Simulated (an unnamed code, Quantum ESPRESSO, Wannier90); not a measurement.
# Ballistic channels from Wannier functions: straight chain of alternating Li and H, spacing 1.63 Å, part 3 of 5

Aim: a Wannier model and the conductance steps that follow from it, for this wire: straight chain of alternating Li and H, spacing 1.63 Å.

Quantum ESPRESSO 7.5 and Wannier90 3.1.0; plane-wave DFT, PBEsol, GBRV ultrasoft pseudopotentials; cross-check by the unnamed code with PAW datasets.

So far. Step 2 (Self-consistent run): The run needed 9 iterations to bring the estimated error under 1e-07 Ry.

### Step 6. Wannier functions and transport

Level of this step: maximally localised Wannier functions and ballistic conductance; plane-wave DFT, PBEsol, GBRV ultrasoft pseudopotentials (Wannier90).

After disentangling and localising, transport_mode = bulk builds principal layers from hoppings within dist_cutoff and counts open channels.

File wan.win:

```
num_wann = 2
num_bands = 10
num_iter = 200
num_print_cycles = 20
conv_tol = 1e-8
conv_window = 5
guiding_centres = true
dis_num_iter = 1500
dis_conv_tol = 1e-8
dis_win_min = -13.6787
dis_win_max = 6.3213
dis_froz_max = -1.1787
search_shells = 120
fermi_energy = -2.6787

transport = true
transport_mode = bulk
one_dim_axis = z
dist_cutoff = 19.4
dist_cutoff_mode = one_dim
tran_win_min = -4.0
tran_win_max = 2.0
tran_energy_step = 0.02

bands_plot = true
bands_num_points = 96
begin kpoint_path
G 0.0 0.0 0.0 Z 0.0 0.0 0.5
end kpoint_path

begin projections
Li:s
H:s
end projections

begin unit_cell_cart
ang
  8.0000000000 0.0000000000 0.0000000000
  0.0000000000 8.0000000000 0.0000000000
  0.0000000000 0.0000000000 3.2504000000
end unit_cell_cart

begin atoms_frac
  Li 0.0000000000 0.0000000000 0.0000000000
  H  0.0000000000 0.0000000000 0.5000000000
end atoms_frac

mp_grid = 1 1 12
begin kpoints
  0.0 0.0 0.0000000000
  0.0 0.0 0.0833333333
  0.0 0.0 0.1666666667
  0.0 0.0 0.2500000000
  0.0 0.0 0.3333333333
  0.0 0.0 0.4166666667
  0.0 0.0 0.5000000000
  0.0 0.0 0.5833333333
  0.0 0.0 0.6666666667
  0.0 0.0 0.7500000000
  0.0 0.0 0.8333333333
  0.0 0.0 0.9166666667
end kpoints
```

On the command line:

```bash
OMP_NUM_THREADS=1 wannier90.x wan > wan.run.log
```

Output:

```text
[banner, memory and clock lines left out]
+---------------------------------------------------+
             |                                                   |
             |                   WANNIER90                       |
             |                                                   |
             +---------------------------------------------------+
             |                                                   |
             |        Welcome to the Maximally-Localized         |
             |        Generalized Wannier Functions code         |
             |                             |
             |                                                   |
             |                                                   |
             |  Wannier90 Developer Group:                       |
             |    Giovanni Pizzi    (EPFL)                       |
             |    Valerio Vitale    (Cambridge)                  |
             |    David Vanderbilt  (Rutgers University)         |
             |    Nicola Marzari    (EPFL)                       |
             |    Ivo Souza         (Universidad del Pais Vasco) |
             |    Arash A. Mostofi  (Imperial College London)    |
             |    Jonathan R. Yates (University of Oxford)       |
             |                                                   |
             |  For the full list of Wannier90 3.x authors,      |
             |  please check the code documentation and the      |
             |  README on the GitHub page of the code            |
             |                                                   |
             |                                                   |
             |                                                   |
             |  [ref] "Wannier90 as a community code:            |
             |        new features and applications",            |
             |        165902 (2020).                             |
             |            |
             |                                                   |
             |  in any publications arising from the use of      |
             |                                                   |
             |  [ref] "Maximally Localized Generalised Wannier   |
             |         Functions for Composite Energy Bands"     |
             |         N. Marzari and D. Vanderbilt              |
             |         Phys. Rev. B 56 12847 (1997)              |
             |                                                   |
             |  [ref] "Maximally Localized Wannier Functions     |
             |         for Entangled Energy Bands"               |
             |         I. Souza, N. Marzari and D. Vanderbilt    |
             |         Phys. Rev. B 65 035109 (2001)             |
             |                                                   |
             |                                                   |
             | Copyright (c) 1996-2020                           |
             |        The Wannier90 Developer Group and          |
             |        individual contributors                    |
             |                                                   |
             |      Release: 3.1.0        5th March    2020      |
             |                                                   |
             | This program is free software; you can            |
             | redistribute it and/or modify it under the terms  |
             | of the GNU General Public License as published by |
             | the Free Software Foundation; either version 2 of |
             | the License, or (at your option) any later version|
             |                                                   |
             | This program is distributed in the hope that it   |
             | will be useful, but WITHOUT ANY WARRANTY; without |
             | even the implied warranty of MERCHANTABILITY or   |
             | FITNESS FOR A PARTICULAR PURPOSE. See the GNU     |
             | General Public License for more details.          |
             |                                                   |
             | You should have received a copy of the GNU General|
             | Public License along with this program; if not,   |
             | write to the Free Software Foundation, Inc.,      |
             | 675 Mass Ave, Cambridge, MA 02139, USA.           |
             |                                                   |
             +---------------------------------------------------+
             +---------------------------------------------------+

 ******************************************************************************
 * -> Using CODATA 2006 constant values                                       *
 *    (                      *
 * -> Using Bohr value from CODATA                                            *
 ******************************************************************************

 Running in serial (with parallel executable)

                                    ------
                                    SYSTEM
                                    ------

                              Lattice Vectors (Ang)
                    a_1     8.000000   0.000000   0.000000
                    a_2     0.000000   8.000000   0.000000
                    a_3     0.000000   0.000000   3.250400

                   Unit Cell Volume:     208.02560  (Ang^3)

                        Reciprocal-Space Vectors (Ang^-1)
                    b_1     0.785398   0.000000   0.000000
                    b_2     0.000000   0.785398   0.000000
                    b_3     0.000000   0.000000   1.933050

 *----------------------------------------------------------------------------*
 |   Site       Fractional Coordinate          Cartesian Coordinate (Ang)     |
 +----------------------------------------------------------------------------+
 | Li   1   0.00000   0.00000   0.00000   |    0.00000   0.00000   0.00000    |
 | H    1   0.00000   0.00000   0.50000   |    0.00000   0.00000   1.62520    |
 *----------------------------------------------------------------------------*
                                ------------
                                K-POINT GRID
                                ------------

             Grid size =  1 x  1 x 12      Total points =   12

 *---------------------------------- MAIN ------------------------------------*
 |  Number of Wannier Functions               :                 2             |
 |  Number of Objective Wannier Functions     :                 2             |
 |  Number of input Bloch states              :                10             |
[...]
+----------------------------------------------------------------------------+
   Number of target bands to extract:    2

                   Unitarised projection of Wannier functions
   A_mn = <psi_m|g_n> --> S = A.A^+ --> U = S^-1/2.A
   In dis_project... done
   Using an inner window (linner = T)
   In dis_proj_froz... done

                   Extraction of optimally-connected subspace
 +---------------------------------------------------------------------+<-- DIS
  |  Iter     Omega_I(i-1)      Omega_I(i)      Delta (frac.)           |<-- DIS
 +---------------------------------------------------------------------+<-- DIS
        1       5.24892263       5.16633842       1.599E-02    <-- DIS
        2       5.19956342       5.11844413       1.585E-02    <-- DIS
        3       5.15418569       5.08515521       1.357E-02    <-- DIS
        4       5.11573296       5.05768481       1.148E-02    <-- DIS
        5       5.08342660       5.03473677       9.671E-03    <-- DIS
        6       5.05632260       5.01541454       8.156E-03    <-- DIS
        7       5.03353027       4.99901149       6.905E-03    <-- DIS
        8       5.01427193       4.98496469       5.879E-03    <-- DIS
        9       4.99789366       4.97282475       5.041E-03    <-- DIS
       10       4.98385691       4.96223261       4.358E-03    <-- DIS
       11       4.97172325       4.95290120       3.800E-03    <-- DIS
       12       4.96113830       4.94460093       3.345E-03    <-- DIS
       13       4.95181672       4.93714812       2.971E-03    <-- DIS
       14       4.94352932       4.93039572       2.664E-03    <-- DIS
       15       4.93609224       4.92422600       2.410E-03    <-- DIS
       16       4.92935808       4.91854457       2.199E-03    <-- DIS
[...]
[... 338 further iterations ...]
[...]
368       4.79724131       4.79724125       1.110E-08    <-- DIS
      369       4.79724130       4.79724125       1.085E-08    <-- DIS
      370       4.79724130       4.79724125       1.061E-08    <-- DIS
      371       4.79724130       4.79724125       1.038E-08    <-- DIS
      372       4.79724130       4.79724125       1.015E-08    <-- DIS
      373       4.79724129       4.79724125       9.921E-09    <-- DIS
      374       4.79724129       4.79724125       9.702E-09    <-- DIS
      375       4.79724129       4.79724124       9.488E-09    <-- DIS

             <<<      Delta < 1.000E-08  over  3 iterations     >>>
             <<< Disentanglement convergence criteria satisfied >>>

        Final Omega_I     4.79724124 (Ang^2)

 +----------------------------------------------------------------------------+

 Writing checkpoint file wan.chk... done

 *------------------------------- WANNIERISE ---------------------------------*
 +--------------------------------------------------------------------+<-- CONV
  | Iter  Delta Spread     RMS Gradient      Spread (Ang^2)            |<-- CONV
 +--------------------------------------------------------------------+<-- CONV

 Initial State
  WF centre and spread    1  ( -0.000301, -0.000008,  0.000000 )     3.61206665
  WF centre and spread    2  (  0.000010,  0.000000,  1.625200 )     1.32817713
  Sum of centres and spreads ( -0.000291, -0.000008,  1.625200 )     4.94024378

      0     0.494E+01     0.0000000000        4.9402437856       0.07  <-- CONV
        O_D=      0.0000000 O_OD=      0.1430025 O_TOT=      4.9402438 <-- SPRD
 Cycle:      1
  WF centre and spread    1  ( -0.000317, -0.000008,  0.000000 )     3.63496117
  WF centre and spread    2  (  0.000012,  0.000000,  1.625200 )     1.25710600
  Sum of centres and spreads ( -0.000306, -0.000008,  1.625200 )     4.89206717

      1    -0.482E-01     0.4960618250        4.8920671735       0.07  <-- CONV
        O_D=      0.0000000 O_OD=      0.0948259 O_TOT=      4.8920672 <-- SPRD
 Delta: O_D=  0.4882170E-08 O_OD= -0.4817662E-01 O_TOT= -0.4817661E-01 <-- DLTA

             <<<     Delta < 1.000E-08  over  5 iterations     >>>
             <<< Wannierisation convergence criteria satisfied >>>

 Final State
  WF centre and spread    1  ( -0.000341, -0.000009,  0.000000 )     3.76064676
  WF centre and spread    2  (  0.000013,  0.000000,  1.625200 )     1.06070909
  Sum of centres and spreads ( -0.000328, -0.000009,  1.625200 )     4.82135585

         Spreads (Ang^2)       Omega I      =     4.797241244
        ================       Omega D      =     0.000000026
                               Omega OD     =     0.024114578
    Final Spread (Ang^2)       Omega Total  =     4.821355848

 Writing checkpoint file wan.chk... done

 *---------------------------------------------------------------------------*
 |                               PLOTTING                                    |
 *---------------------------------------------------------------------------*

 Translated centres
    translation centre in fractional coordinate:  0.000000  0.000000  0.250000
  WF centre     1  ( -0.000341, -0.000009,  0.000000 )
  WF centre     2  (  0.000013,  0.000000,  1.625200 )

 Calculating interpolated band-structure

 *---------------------------------------------------------------------------*
 |                              TRANSPORT                                    |
 *---------------------------------------------------------------------------*

 Calculation of Quantum Conductance and DoS: bulk mode

 Maximum imaginary part of the real-space Hamiltonian:     0.000000

     Maximum real part of the real-space Hamiltonian at each lattice point
            Lattice point R           Max |H_ij(R)|
                  -7                     0.000000
                  -6                     0.000070
                  -5                     0.000301
                  -4                     0.000911
                  -3                     0.004859
                  -2                     0.056083
                  -1                     1.222496
                   0                     4.862934
                   1                     1.222496
                   2                     0.056083
                   3                     0.004859
                   4                     0.000911
                   5                     0.000301
                   6                     0.000070
                   7                     0.000000

 Number of unit cells inside the principal layer:     6
 Number of Wannier Functions inside the principal layer:    12

 Calculating quantum conductance and density of states... done

 All done: wannier90 exiting
[key lines of the parts left out:]
|  Fermi energy (eV)                         :            -2.679             |
```

This step gave:

```
lead channels at the Fermi level, one spin                                        : 0
total spread                                                                      : 4.821 Å²
gauge-invariant spread                                                            : 4.797 Å²
largest misfit to plane-wave levels between mesh points, inside the frozen window : 0.002575 eV
```

Per spin. Quantum conductance of the perfect wire, open channels against energy, zero at the Fermi level:

| energy (eV) | quantum conductance of the perfect wire, open channels |
| --- | --- |
| -4.000 | 0 |
| -3.800 | 0 |
| -3.600 | 0 |
| -3.400 | 0 |
| -3.200 | 0 |
| -3.000 | 0 |
| -2.800 | 0 |
| -2.600 | 0 |
| -2.400 | 0 |
| -2.200 | 0 |
| -2.000 | 0 |
| -1.800 | 0 |
| -1.600 | 0 |
| -1.400 | 0 |
| -1.200 | 0 |
| -1.020 | 0 |
| -0.800 | 0 |
| -0.600 | 0 |
| -0.400 | 0 |
| -0.200 | 0 |
| 0.000 | 0 |
| 0.200 | 0 |
| 0.400 | 0 |
| 0.600 | 0 |
| 0.800 | 0 |
| 1.000 | 0 |
| 1.200 | 0 |
| 1.400 | 0 |
| 1.600 | 0 |
| 1.800 | 0 |
| 2.000 | 0 |

Wannier functions:

| no. | x (Å) | y (Å) | z (Å) | spread (Å²) |
| --- | --- | --- | --- | --- |
| 1 | -3.41e-4 | -9.00e-6 | 0 | 3.761 |
| 2 | 1.30e-5 | 0 | 1.625 | 1.061 |

Electronic bands along the path, in eV, zero at the Fermi level; v1 is the highest filled band, c1 the lowest empty one:

| point | v1 | c1 |
| --- | --- | --- |
| Γ | -2.70 | 3.91 |
| halfway | -2.68 | 4.15 |
| Z | -2.68 | 4.39 |

The electronic bands as a text plot (rows in eV):

```
    4.2 |                        ++++++++++++++++++++++++++++++++
    3.9 |++++++++++++++++++++++++
    3.7 |
    3.4 |
    3.1 |
    2.8 |
    2.5 |
    2.2 |
    1.9 |
    1.6 |
    1.3 |
    1.0 |
    0.7 |
    0.4 |
    0.1 |
   -0.2 |
   -0.5 |
   -0.8 |
   -1.1 |
   -1.4 |
   -1.7 |
   -2.0 |
   -2.3 |
   -2.6 |********************************************************
         Γ                                                      Z
```

Bands and channels are those of the Wannier model: bands that were not projected, and all outside the frozen window, are missing or only approximate.

### Step 7. Neighbour list from wannier90 -pp, with dist_cutoff = 3.9

How much does a setting matter? One run is repeated with a change.

wan_w.win is the input of step 6 with these lines changed:

```diff
@@ -18,3 +18,3 @@
 one_dim_axis = z
-dist_cutoff = 19.4
+dist_cutoff = 3.9
 dist_cutoff_mode = one_dim
```

On the command line:

```bash
OMP_NUM_THREADS=1 wannier90.x -pp wan_w > wan_w.pp.log
```

### Step 8. Overlaps and projections

The follow-up step for that run.

File wan_w.p2w.in:

```
&inputpp
  prefix = 'nscf'
  outdir = './out'
  seedname = 'wan_w'
  write_mmn = .true.
  write_amn = .true.
  write_unk = .false.
/
```

On the command line:

```bash
OMP_NUM_THREADS=1 mpirun -n 2 pw2wannier90.x -in wan_w.p2w.in > wan_w.p2w.out
```

[end of part 3 of 5]

[Logs are printed without paths, hosts, clocks, repeated set-up lines and the standing remarks that a program may print on its own settings, such as how far it seeks lower states.]

[Hosts, paths, dates, database ids (printed as entryN), source tags and the programs' standing remarks are cut or masked in the printed files.]

[Maps of the electrostatic potential energy from the unnamed code leave out the sawtooth potential of an applied field or a dipole correction, so their vacuum need not be flat; planar profiles and work functions include it.]
